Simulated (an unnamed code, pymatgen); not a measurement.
# Powder patterns of CaCu3 with pymatgen

Wanted: positions, intensities and indices of the lines of CaCu3. A made-up structure: cell and coordinates come from a PBEsol relaxation of a made-up starting structure.

Library: pymatgen 2026.9.24; kinematic powder X-ray diffraction, neutral independent atoms without anomalous dispersion, Lorentz-polarisation factor of an unpolarised beam without monochromator.

## Run 1: Co Kα (mean) X-rays, λ = 1.79026 Å

sample.cif:

```cif
data_sample
_cell_length_a 3.97532
_cell_length_b 3.97532
_cell_length_c 3.97532
_cell_angle_alpha 90.0000
_cell_angle_beta 90.0000
_cell_angle_gamma 90.0000
_space_group_name_H-M_alt 'Pm-3m'
_space_group_IT_number 221
loop_
_space_group_symop_operation_xyz
  'x,y,z'
  '-x,-y,-z'
  '-y,x,z'
  'y,-x,-z'
  '-x,-y,z'
  'x,y,-z'
  'y,-x,z'
  '-y,x,-z'
  'x,-y,-z'
  '-x,y,z'
  '-y,-x,-z'
  'y,x,z'
  '-x,y,-z'
  'x,-y,z'
  'y,x,-z'
  '-y,-x,z'
  'z,x,y'
  '-z,-x,-y'
  'z,-y,x'
  '-z,y,-x'
  'z,-x,-y'
  '-z,x,y'
  'z,y,-x'
  '-z,-y,x'
  '-z,x,-y'
  'z,-x,y'
  '-z,-y,-x'
  'z,y,x'
  '-z,-x,y'
  'z,x,-y'
  '-z,y,x'
  'z,-y,-x'
  'y,z,x'
  '-y,-z,-x'
  'x,z,-y'
  '-x,-z,y'
  '-y,z,-x'
  'y,-z,x'
  '-x,z,y'
  'x,-z,-y'
  '-y,-z,x'
  'y,z,-x'
  '-x,-z,-y'
  'x,z,y'
  'y,-z,-x'
  '-y,z,x'
  'x,-z,y'
  '-x,z,-y'
loop_
_atom_site_label
_atom_site_type_symbol
_atom_site_fract_x
_atom_site_fract_y
_atom_site_fract_z
_atom_site_occupancy
  Cu1 Cu 0.500000 0.500000 0.000000 1
  Ca1 Ca 0.000000 0.000000 0.000000 1
```

File run.py:

```python
from pymatgen.analysis.diffraction.xrd import XRDCalculator
from pymatgen.core import Structure

s = Structure.from_file("sample.cif")
print(s.composition.formula, "|", len(s), "sites | density %.3f g/cm^3" % s.density)
calc = XRDCalculator(wavelength="CoKa", debye_waller_factors={"Cu": 0.33, "Ca": 0.53})
pat = calc.get_pattern(s, two_theta_range=(10, 80))
print("two_theta,d_spacing,intensity,reflections")
for tt, d, i, hkls in zip(pat.x, pat.d_hkls, pat.y, pat.hkls):
    if i < 0.1:
        continue
    print(f"{tt:.3f},{d:.4f},{i:.2f}," + " ".join("(" + " ".join(map(str, h["hkl"])) + ")x%d" % h["multiplicity"] for h in hkls))
```

```console
$ python run.py
```

```text
Ca1 Cu3 | 4 sites | density 6.098 g/cm^3
two_theta,d_spacing,intensity,reflections
26.026,3.9753,3.74,(1 0 0)x6
37.137,2.8110,3.27,(1 1 0)x12
45.910,2.2952,100.00,(1 1 1)x8
53.531,1.9877,46.49,(2 0 0)x6
60.464,1.7778,1.70,(2 1 0)x24
66.948,1.6229,1.24,(2 1 1)x24
79.119,1.4055,26.97,(2 2 0)x12
```

Run time: 1.1 s on 4 threads of Arm Neoverse V2, on a shared host, peak memory 0.17 GiB.

7 lines are printed; the strongest is 111 at 45.91° (d = 2.295 Å).

**Reading.** The cell of run 1 is cubic, Pm-3m. In the true structure no condition holds for general hkl: the lattice is primitive. The space group sets no further condition on zones or rows. Absences alone leave P23, Pm-3, P432, P-43m and Pm-3m; intensities must choose among them.

[Logs are printed without paths, hosts, clocks, repeated set-up lines and the standing remarks that a program may print on its own settings, such as how far it seeks lower states.]

[A formula made up here can match a known compound.]
